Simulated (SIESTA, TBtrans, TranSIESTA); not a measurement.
# Green-function transport: 7 atomic layers of ZnSe(001), Se-terminated, between Al(100) leads (relaxed at zero bias, lead layers held), part 2 of 3

Which level of theory is enough for the transmission of 7 atomic layers of ZnSe(001), Se-terminated, between Al(100) leads (relaxed at zero bias, lead layers held)? The current runs along the third cell vector; the first and last atoms are layers of the leads.

SIESTA 5.4.2, TranSIESTA 5.4.2 and TBtrans 5.4.2; PBE, numerical atomic orbitals (DZP), PseudoDojo norm-conserving files converted to PSML; other levels are named step by step (the session's first sound run).

So far. Step 2 (Relaxation with the leads held): The path lists 11 of the run's 12 geometries; the energy of the last one is missing from the table. From the first geometry to the last the energy changes by -2.41 eV. Step 3 (Bulk run of the lead): SIESTA lists orbital radii in bohr. The longest on the lead's atoms, 7.97 bohr, is 4.22 Å, so two such orbitals overlap up to 8.43 Å; the nearest atoms of layers two apart are 10.30 Å apart.

**4. The junction at zero bias**

This step: PBE, numerical atomic orbitals (DZP), PseudoDojo norm-conserving files converted to PSML; open system by non-equilibrium Green functions (TranSIESTA 5.4.2).

System of this step: 7 atomic layers of ZnSe(001), Se-terminated, between Al(100) leads as built, then relaxed. The cell holds 33 atoms: 26 Al, 4 Se and 3 Zn. Its edges and angles: a = 4.040 Å, b = 4.040 Å, c = 35.798 Å, α = 90.0°, β = 90.0°, γ = 90.0°. Regions: left electrode layer, 8 atoms (8 Al); scattering region, 17 atoms (10 Al, 4 Se and 3 Zn); right electrode layer, 8 atoms (8 Al). The structure's axis is c.

Now the junction itself. A periodic cycle gives a start, then the density is found from Green functions with open boundaries, summed on a complex contour that starts below the deepest valence shell.

DEV.fdf

```
SystemLabel DEV
NumberOfAtoms 33
NumberOfSpecies 3
%block ChemicalSpeciesLabel
  1 13 Al
  2 34 Se
  3 30 Zn
%endblock ChemicalSpeciesLabel
LatticeConstant 1.0 Ang
%block LatticeVectors
  4.040000 0.000000 0.000000
  0.000000 4.040000 0.000000
  0.000000 0.000000 35.797717
%endblock LatticeVectors
AtomicCoordinatesFormat Ang
%block AtomicCoordinatesAndAtomicSpecies
  0.000000 0.000000 1.010000 1
  2.020000 2.020000 1.010000 1
  2.020000 0.000000 3.030000 1
  0.000000 2.020000 3.030000 1
  0.000000 0.000000 5.050000 1
  2.020000 2.020000 5.050000 1
  2.020000 0.000000 7.070000 1
  0.000000 2.020000 7.070000 1
  0.000000 0.000000 8.911919 1
  2.020000 2.020000 8.964116 1
  2.020000 -0.000000 10.689500 1
  -0.000000 2.020000 10.864218 1
  0.000000 0.000000 12.771782 2
  2.020000 -0.000000 14.199817 3
  2.020000 2.020000 15.547150 2
  0.000000 2.020000 16.887430 3
  -0.000000 0.000000 18.227316 2
  2.020000 0.000000 19.575176 3
  2.020000 2.020000 21.011896 2
  2.020000 0.000000 23.107095 1
  0.000000 2.020000 22.925499 1
  -0.000000 -0.000000 24.853648 1
  2.020000 2.020000 24.908958 1
  2.020000 -0.000000 26.788421 1
  -0.000000 2.020000 26.792902 1
  0.000000 0.000000 28.727717 1
  2.020000 2.020000 28.727717 1
  2.020000 0.000000 30.747717 1
  0.000000 2.020000 30.747717 1
  0.000000 0.000000 32.767717 1
  2.020000 2.020000 32.767717 1
  2.020000 0.000000 34.787717 1
  0.000000 2.020000 34.787717 1
%endblock AtomicCoordinatesAndAtomicSpecies
XC.Functional GGA
XC.Authors PBE
PAO.BasisSize DZP
PAO.EnergyShift 0.01 Ry
PAO.SplitNorm 0.15
Mesh.Cutoff 300 Ry
ElectronicTemperature 300 K
Spin non-polarized
MaxSCFIterations 200
SCF.MustConverge true
SCF.DM.Tolerance 0.002
SCF.H.Tolerance 0.03 eV
TS.SCF.DM.Tolerance 0.0001
TS.SCF.H.Tolerance 2.205e-04 Ry
SCF.Mixer.Method Pulay
SCF.Mixer.Weight 0.05
SCF.Mixer.History 10
WriteMullikenPop 1
%block kgrid.MonkhorstPack
  6 0 0 0.0
  0 6 0 0.0
  0 0 2 0.0
%endblock kgrid.MonkhorstPack
%block TS.Elecs
  Left
  Right
%endblock TS.Elecs
%block TS.Elec.Left
  HS ELEC.TSHS
  DM-init bulk
  chemical-potential Left
  semi-inf-direction -A3
  electrode-position 1
  bulk true
  Eta 0.0001 eV
  Out-of-core true
  tbt.Out-of-core false
%endblock TS.Elec.Left
%block TS.Elec.Right
  HS ELEC.TSHS
  DM-init bulk
  chemical-potential Right
  semi-inf-direction +A3
  electrode-position end -1
  bulk true
  Eta 0.0001 eV
  Out-of-core true
  tbt.Out-of-core false
%endblock TS.Elec.Right
%block TS.ChemPots
  Left
  Right
%endblock TS.ChemPots
%block TS.ChemPot.Left
  mu V/2
  contour.eq
    begin
      C-Left
      T-Left
    end
%endblock TS.ChemPot.Left
%block TS.Contour.C-Left
  part circle
  from -150.0 eV + V/2 to -10 kT + V/2
  points 40
  method g-legendre
%endblock TS.Contour.C-Left
%block TS.Contour.T-Left
  part tail
  from prev to inf
  points 10
  method g-fermi
%endblock TS.Contour.T-Left
%block TS.ChemPot.Right
  mu -V/2
  contour.eq
    begin
      C-Right
      T-Right
    end
%endblock TS.ChemPot.Right
%block TS.Contour.C-Right
  part circle
  from -150.0 eV - V/2 to -10 kT - V/2
  points 40
  method g-legendre
%endblock TS.Contour.C-Right
%block TS.Contour.T-Right
  part tail
  from prev to inf
  points 10
  method g-fermi
%endblock TS.Contour.T-Right
TS.Elecs.Neglect.Principal true
TS.Contours.Eq.Pole 2.5 eV
%block TS.Contours.nEq
  neq
%endblock TS.Contours.nEq
%block TS.Contour.nEq.neq
  part line
  from -|V|/2 - 5 kT to |V|/2 + 5 kT
  delta 0.02 eV
  method mid-rule
%endblock TS.Contour.nEq.neq
Diag.ParallelOverK true
SaveElectrostaticPotential true
DM.UseSaveDM true
SolutionMethod transiesta
TS.Voltage 0 eV
TS.SCF.dQ.Converge false
TS.Contours.nEq.Eta 0.005 eV
```

Command:

```sh
> OMP_NUM_THREADS=1 mpirun -n 4 siesta DEV.fdf > dzp.scf0.out
```

What it wrote:

```text
[set-up: chosen lines alone; mixer, timer, moment and ruler lines and repeats of a warning are left out throughout]
                           *  WELCOME TO SIESTA  *
reinit: Reading from file DEV.fdf
reinit: System Label: DEV
Semicore shell(s) with 10 electrons included in the valence for Se
Semicore shell(s) with  8 electrons included in the valence for Zn
# WARNING: This information might be incomplete!
siesta: System type = bulk
initatomlists: Number of atoms, orbitals, and projectors:     33   467   594
redata: Spin configuration                          = none
redata: Mesh Cutoff                                 =   300.0000 Ry
redata: Max. number of SCF Iter                     =      200
Total number of electrons:   202.000000
siesta: k-grid: Number of k-points = 46
Electrode: Left has very few k-points in the semi-infinite direction, at least 20 is recommended.
ts: Voltage                                         =    0.0000 Volts
ts: Electronic temperature                          =  300.000000 K
ts: Solution method                                 =    BTD
ts:           >> Electrodes <<
ts: >> Left
ts:   Semi-infinite direction for electrode         = negative wrt. E3
ts:   Chemical shift                                =    0.000000 eV
ts:   Electronic temperature                        =  300.000000 K
ts:   Bulk H, S in electrode region                 =    T
ts: >> Right
ts:   Semi-infinite direction for electrode         = positive wrt. E3
ts:   Chemical shift                                =    0.000000 eV
ts:   Electronic temperature                        =  300.000000 K
ts:   Bulk H, S in electrode region                 =    T
ts:            >> Residual contour <<
ts:    Number of poles                              =   16
ts:          >> Equilibrium contour <<
 Left principal cell is perfect!
 Right principal cell is perfect!
Attempting to read DM, EDM from TSDE file... Failed...
Attempting to read DM from file... Failed...
transiesta: Initialization run using siesta
InitMesh: MESH = 48 x 48 x 384 = 884736
InitMesh: Mesh cutoff (required, used) =   300.000   318.020 Ry
[...]
iscf     Eharris(eV)        E_KS(eV)     FreeEng(eV)     dDmax    Ef(eV) dHmax(eV)
   scf:    1    22210.550465   -13893.090677   -13893.138508  1.952170 -1.990229**********
   scf:    2   308945.756562    57326.148110    57326.141848 47.814406-47.571992**********
   scf:    3   -43850.444449    -1768.342761    -1768.372607 46.202745-12.146953**********
   scf:    4    33159.592510    14773.773316    14773.754598  2.136685-17.518205**********
   scf:    5   -40292.734265   -31006.195026   -31006.222458  4.135446 -4.035056303.444052
[... further lines left out ...]
ts-scf:  198   -32413.575900   -32402.997717   -32402.997717  0.198081 -4.861971  5.374044
ts-q:   153.242    21.607     1.171    21.607     2.108  0.129E+00
ts-scf:  199   -32407.857145   -32406.362603   -32406.362603  0.153220 -4.861971  8.920263
ts-q:   153.069    21.607     1.240    21.607     2.157  0.739E-01
ts-scf:  200   -32405.577258   -32406.162854   -32406.162854  0.165649 -4.861971  6.049176
SCF_NOT_CONV: SCF did not converge in maximum number of steps (required).
[...]
Stopping Program from Node:    0
```

It took 42 min on 4 MPI ranks of Arm Neoverse V1, shared host; peak memory 1.9 GiB.

No converged result was reached; the numbers in the log don't describe the system.

The cycle did not settle within its cap; gentler mixing or a higher electronic temperature are the usual first tries.

**5. The junction at zero bias, case periodic cell**

This step: PBE, numerical atomic orbitals (DZP), PseudoDojo norm-conserving files converted to PSML; periodic run of the junction (SIESTA 5.4.2).

Changed here: periodic cell. A periodic run needs no contour and no self-energies in its cycle; at zero bias it agrees with the open one where the leads screen well.

DEV.fdf, as its differences from that of step 4:

```diff
@@ -60,6 +60,4 @@
 SCF.MustConverge true
-SCF.DM.Tolerance 0.002
-SCF.H.Tolerance 0.03 eV
-TS.SCF.DM.Tolerance 0.0001
-TS.SCF.H.Tolerance 2.205e-04 Ry
+SCF.DM.Tolerance 0.0001
+SCF.H.Tolerance 0.001 eV
 SCF.Mixer.Method Pulay
@@ -157,5 +155,3 @@
 DM.UseSaveDM true
-SolutionMethod transiesta
-TS.Voltage 0 eV
-TS.SCF.dQ.Converge false
-TS.Contours.nEq.Eta 0.005 eV
+SolutionMethod diagon
+TS.HS.Save true
```

Command:

```sh
> OMP_NUM_THREADS=1 mpirun -n 4 siesta DEV.fdf > periodic.scf0.out
```

What it wrote:

```text
[...]
initatomlists: Number of atoms, orbitals, and projectors:     33   467   594
siesta: k-grid: Number of k-points = 46
Attempting to read DM from file... Failed...
InitMesh: MESH = 48 x 48 x 384 = 884736
[...]
iscf     Eharris(eV)        E_KS(eV)     FreeEng(eV)     dDmax    Ef(eV) dHmax(eV)
[...]
scf:   34   -31888.660299   -31888.660300   -31888.688639  0.000021 -3.799135  0.001418
   scf:   35   -31888.660300   -31888.660300   -31888.688639  0.000022 -3.799149  0.001613
   scf:   36   -31888.660300   -31888.660300   -31888.688640  0.000033 -3.799219  0.001143
   scf:   37   -31888.660300   -31888.660300   -31888.688640  0.000027 -3.799288  0.000764
[...]
SCF Convergence by DM+H criterion
max |DM_out - DM_in|         :     0.0000265629
max |H_out - H_in|      (eV) :     0.0007639661
SCF cycle converged after 37 iterations
siesta:         Total =  -31888.660300
siesta:         Fermi =      -3.799288
Job completed
```

Elapsed: 6.3 min, on 4 MPI ranks; peak memory 1.9 GiB.

Counted from each run's Fermi level, the end layer's on-site energies lie 0.10 eV from those of the bulk electrode, a step that scatters a little.

**6. T(E) at 0 V**

This step: PBE, numerical atomic orbitals (DZP), PseudoDojo norm-conserving files converted to PSML; Hamiltonian of the periodic cell between leads' self-energies (TBtrans 5.4.2).

T(E) comes from the Green function of the saved Hamiltonian with both leads attached, energy by energy.

TBT.fdf

```
TS.Voltage 0 eV
TBT.HS DEV.TSHS
%block TBT.k
  12 0 0 0.0
  0 12 0 0.0
  0 0 1 0.0
%endblock TBT.k
%block TBT.Contour.line
  from -0.62 eV to 0.62 eV
  delta 0.04 eV
  method mid-rule
%endblock TBT.Contour.line
TBT.T.Bulk true
TBT.DOS.Gf true
TBT.T.Eig 0
TBT.Elecs.Eta 0.0001 eV
%include DEV.fdf
```

Command:

```sh
> OMP_NUM_THREADS=1 mpirun -n 4 tbtrans TBT.fdf > periodic.tbt0.out
```

What it wrote:

```text
[set-up: chosen lines alone; mixer, timer, moment and ruler lines and repeats of a warning are left out throughout]
                           *  WELCOME TO TBtrans  *
reinit: Reading from file TBT.fdf
reinit: System Label: DEV
tbt: Number of transport k-points = 74
tbt: Electronic temperature (reference)             =  300.0000 K
tbt: No applied bias
tbt:           >> Electrodes <<
tbt: >> Left
tbt:   Chemical shift                               =    0.000000 eV
tbt:   Electronic temperature                       =  300.000000 K
tbt:   Electrode self-energy imaginary Eta          =  0.1000E-03 eV
tbt: >> Right
tbt:   Chemical shift                               =    0.000000 eV
tbt:   Electronic temperature                       =  300.000000 K
tbt:   Electrode self-energy imaginary Eta          =  0.1000E-03 eV
ts:              >> TBtrans contour <<
 Left principal cell is perfect!
 Right principal cell is perfect!
Region (17): [A]-device
  [ 9 -- 25 ]
  [ 1 -- 8 ]
  [ 9 -- 14 ]
  [ 26 -- 33 ]
  [ 19 -- 25 ]
Region (3): [TRI] device region
tbt: [memory] sum of electrode and sparse: 22.068 MB
tbt: Estimated file size of DEV.TBT.nc: 4.121 MB
[...]
Currents (ensure entire Fermi function window):
Left -> Right, V [V] / I [A]:  0.00000     V /  0.00000     A
Left -> Right, V [V] / P [W]:  0.00000     V /  0.00000     W
```

Elapsed: 87 s, on 4 MPI ranks; peak memory 0.25 GiB.

This step gave:

```
transmission at the Fermi level : 0.02803
open channels of the lead       : 3.173
conductance                     : 0.03336 G₀
conductance per area            : 1.58e13 S/m²
```

One spin. The transmission by energy, zero at the Fermi level:

energy (eV), transmission and a bar from the least value:
```
   -0.600     0.0345 #########
   -0.560     0.0381 ############
   -0.480     0.0559 #############################
   -0.440     0.0535 ##########################
   -0.400     0.0561 #############################
   -0.360     0.0495 #######################
   -0.320     0.0474 #####################
   -0.240     0.0328 #######
   -0.200     0.0291 ####
   -0.160     0.0283 ###
   -0.080     0.0474 #####################
   -0.040     0.0482 #####################
    0.000     0.0280 ###
    0.040     0.0249 
    0.080     0.0312 ######
    0.160     0.0442 ##################
    0.200     0.0482 #####################
    0.240     0.0503 #######################
    0.320     0.0398 ##############
    0.360     0.0357 ##########
    0.440     0.0391 #############
    0.480     0.0347 #########
    0.560     0.0488 ######################
    0.600     0.0575 ##############################
```

At the mean Fermi level; k in fractions of b1, b2. Transmission by k, the first 40 of 74 rows:

| k1 | k2 | weight | t |
| --- | --- | --- | --- |
| -0.4167 | 0 | 0.01389 | 0.1124 |
| -0.3333 | 0 | 0.01389 | 0.05791 |
| -0.25 | 0 | 0.01389 | 0.04543 |
| -0.1667 | 0 | 0.01389 | 0.06885 |
| -0.08333 | 0 | 0.01389 | 0.1435 |
| 0 | 0 | 0.006944 | 0.1901 |
| 0.5 | 0 | 0.006944 | 1.76e-6 |
| -0.4167 | 0.08333 | 0.01389 | 0.01816 |
| -0.3333 | 0.08333 | 0.01389 | 0.04113 |
| -0.25 | 0.08333 | 0.01389 | 0.03213 |
| -0.1667 | 0.08333 | 0.01389 | 0.04115 |
| -0.08333 | 0.08333 | 0.01389 | 0.1197 |
| 0 | 0.08333 | 0.01389 | 0.1344 |
| 0.08333 | 0.08333 | 0.01389 | 0.1197 |
| 0.1667 | 0.08333 | 0.01389 | 0.04115 |
| 0.25 | 0.08333 | 0.01389 | 0.03213 |
| 0.3333 | 0.08333 | 0.01389 | 0.04113 |
| 0.4167 | 0.08333 | 0.01389 | 0.01816 |
| 0.5 | 0.08333 | 0.01389 | 1.55e-5 |
| -0.4167 | 0.1667 | 0.01389 | 0.003093 |
| -0.3333 | 0.1667 | 0.01389 | 0.006751 |
| -0.25 | 0.1667 | 0.01389 | 0.006127 |
| -0.1667 | 0.1667 | 0.01389 | 0.004532 |
| -0.08333 | 0.1667 | 0.01389 | 0.04591 |
| 0 | 0.1667 | 0.01389 | 0.0675 |
| 0.08333 | 0.1667 | 0.01389 | 0.04591 |
| 0.1667 | 0.1667 | 0.01389 | 0.004532 |
| 0.25 | 0.1667 | 0.01389 | 0.006127 |
| 0.3333 | 0.1667 | 0.01389 | 0.006751 |
| 0.4167 | 0.1667 | 0.01389 | 0.003093 |
| 0.5 | 0.1667 | 0.01389 | 0.005932 |
| -0.4167 | 0.25 | 0.01389 | 0.006095 |
| -0.3333 | 0.25 | 0.01389 | 0.01466 |
| -0.25 | 0.25 | 0.01389 | 0.007921 |
| -0.1667 | 0.25 | 0.01389 | 0.006077 |
| -0.08333 | 0.25 | 0.01389 | 0.03891 |
| 0 | 0.25 | 0.01389 | 0.04636 |
| 0.08333 | 0.25 | 0.01389 | 0.03891 |
| 0.1667 | 0.25 | 0.01389 | 0.006077 |
| 0.25 | 0.25 | 0.01389 | 0.007921 |

Mulliken DOS an atom, one spin over height of the atomic layer and energy from the Fermi level.

Values in states/eV, 22 rows by 12 columns, each cell a mean:
```
0.176 0.281 0.145 0.069 0.040 0.021 0.058 0.100 0.164 0.360 0.271 0.213
0.140 0.233 0.107 0.056 0.028 0.015 0.031 0.059 0.109 0.234 0.180 0.140
0.144 0.235 0.108 0.054 0.027 0.014 0.028 0.055 0.104 0.224 0.177 0.139
0.154 0.234 0.111 0.060 0.028 0.015 0.032 0.065 0.114 0.258 0.215 0.164
0.138 0.232 0.123 0.068 0.031 0.013 0.031 0.069 0.124 0.230 0.172 0.132
0.155 0.252 0.133 0.073 0.035 0.014 0.031 0.066 0.125 0.235 0.180 0.137
0.146 0.219 0.114 0.060 0.030 0.014 0.030 0.059 0.112 0.207 0.166 0.142
0.140 0.216 0.121 0.058 0.029 0.013 0.029 0.058 0.122 0.213 0.180 0.152
0.131 0.205 0.111 0.054 0.027 0.013 0.027 0.053 0.111 0.201 0.165 0.137
0.181 0.312 0.154 0.094 0.062 0.019 0.030 0.054 0.117 0.207 0.162 0.134
0.135 0.209 0.120 0.054 0.030 0.012 0.029 0.053 0.119 0.203 0.162 0.132
0.172 0.264 0.174 0.077 0.043 0.013 0.043 0.077 0.174 0.252 0.200 0.157
0.254 0.310 0.179 0.075 0.044 0.029 0.089 0.131 0.217 0.405 0.322 0.251
0.214 0.259 0.149 0.066 0.044 0.042 0.141 0.189 0.247 0.522 0.377 0.295
0.202 0.231 0.118 0.046 0.028 0.012 0.029 0.048 0.125 0.225 0.239 0.213
0.192 0.228 0.116 0.046 0.028 0.011 0.028 0.047 0.119 0.222 0.228 0.195
0.165 0.223 0.119 0.054 0.033 0.012 0.033 0.055 0.122 0.225 0.205 0.169
0.146 0.198 0.108 0.044 0.030 0.011 0.028 0.041 0.103 0.190 0.171 0.146
0.145 0.188 0.104 0.040 0.030 0.012 0.029 0.040 0.102 0.181 0.165 0.144
0.156 0.188 0.103 0.039 0.029 0.012 0.029 0.040 0.104 0.181 0.178 0.162
0.149 0.188 0.105 0.041 0.030 0.012 0.030 0.041 0.106 0.186 0.185 0.165
0.145 0.184 0.111 0.040 0.032 0.011 0.034 0.045 0.119 0.183 0.173 0.154
```
Columns: height of the atomic layer (Å) from 8.94 to 26.8 (not evenly spaced); rows upwards: energy from the Fermi level (eV) from -0.6 to 0.6.

One spin. Table of open channels of the lead by energy, zero at the Fermi level:

energy (eV), open channels of the lead and a bar from the least value:
```
   -0.600       3.06 ###
   -0.560       3.01 
   -0.480       3.01 
   -0.440       3.01 
   -0.360       3.12 #####
   -0.320       3.14 ######
   -0.240       3.20 #########
   -0.200       3.26 ###########
   -0.160       3.26 ###########
   -0.080       3.31 ##############
   -0.040       3.31 ##############
    0.000       3.17 ########
    0.040       3.23 ##########
    0.080       3.23 ##########
    0.160       3.13 ######
    0.200       3.13 ######
    0.240       3.13 ######
    0.320       3.35 ################
    0.360       3.35 ################
    0.440       3.30 #############
    0.480       3.33 ###############
    0.560       3.55 #########################
    0.600       3.66 ##############################
```

One spin; device region. The density of states, device by energy, zero at the Fermi level; read off at these points:

energy (eV), density of states, device (states/eV) and a bar from the least value:
```
   -0.600       2.08 #
   -0.560       2.04 
   -0.520       2.16 #
   -0.480       2.10 #
   -0.440       1.98 
   -0.400       2.03 
   -0.360       2.06 #
   -0.320       2.41 ###
   -0.280       2.38 ###
   -0.240       2.62 #####
   -0.200       2.62 #####
   -0.160       2.64 #####
   -0.120       5.89 ##############################
   -0.080       3.28 ##########
   -0.040       2.97 ########
    0.000       2.18 ##
    0.040       2.05 #
    0.080       2.72 ######
    0.120       2.05 
    0.160       2.10 #
    0.200       2.28 ##
    0.240       2.17 #
    0.280       2.19 ##
    0.320       2.49 ####
    0.360       2.29 ##
    0.400       2.18 ##
    0.440       2.72 ######
    0.480       2.13 #
    0.520       2.17 #
    0.560       2.38 ###
    0.600       3.53 ############
```

The conductance is 0.0334 G0. That is a thermal mean; T at the Fermi level itself gives 0.0280 G0, and T(E) is not smooth near it. By hand: With G0 = 2e²/h = 77.48 µS, G = 0.0334 × 77.48 µS = 2.58 µS, a resistance of 387 kΩ a cell. Per area that is a resistance of 0.0632 Ω µm². The largest transmission lies at normal incidence, 0.19.

**7. Self-consistent junction, 0 V, case basis SZP, periodic cell**

This step: PBE, numerical atomic orbitals (SZP), PseudoDojo norm-conserving files converted to PSML; periodic run of the junction (SIESTA 5.4.2).

Changed here: basis SZP, periodic cell. A smaller basis is cheaper as a rule and a larger one more complete; the conductance shows what that is worth. The electrode was run again at this level first.

DEV.fdf, as its differences from that of step 5:

```diff
@@ -52,3 +52,3 @@
 XC.Authors PBE
-PAO.BasisSize DZP
+PAO.BasisSize SZP
 PAO.EnergyShift 0.01 Ry
```

Command:

```sh
> OMP_NUM_THREADS=1 mpirun -n 4 siesta DEV.fdf > szp.scf0.out
```

What it wrote:

```text
[...]
initatomlists: Number of atoms, orbitals, and projectors:     33   329   594
siesta: k-grid: Number of k-points = 46
Attempting to read DM from file... Failed...
InitMesh: MESH = 48 x 48 x 384 = 884736
[...]
iscf     Eharris(eV)        E_KS(eV)     FreeEng(eV)     dDmax    Ef(eV) dHmax(eV)
[...]
scf:   35   -31878.832584   -31878.832583   -31878.860731  0.000073 -3.704486  0.001939
   scf:   36   -31878.832583   -31878.832583   -31878.860732  0.000060 -3.704499  0.001308
   scf:   37   -31878.832584   -31878.832584   -31878.860732  0.000025 -3.704493  0.001321
   scf:   38   -31878.832584   -31878.832584   -31878.860732  0.000012 -3.704490  0.000851
[...]
SCF Convergence by DM+H criterion
max |DM_out - DM_in|         :     0.0000122012
max |H_out - H_in|      (eV) :     0.0008513505
SCF cycle converged after 38 iterations
siesta:         Total =  -31878.832584
siesta:         Fermi =      -3.704490
Job completed
```

The job ended after 3.7 min (4 MPI ranks; peak memory 1.6 GiB).

Counted from each run's Fermi level, the end layer's on-site energies lie 0.10 eV from those of the bulk electrode, a step that scatters a little. The largest force on an atom between the electrode layers is 0.75 eV/Å.

(Part 2 of 3 ends here.)

[Logs are printed without paths, hosts, clocks, repeated set-up lines and the standing remarks that a program may print on its own settings, such as how far it seeks lower states.]

[Hosts, paths, dates, database ids (printed as entryN), source tags and the programs' standing remarks are cut or masked in the printed files.]

[The hand estimate by Mott's formula is printed only where it lies within 25 % of the full integral.]
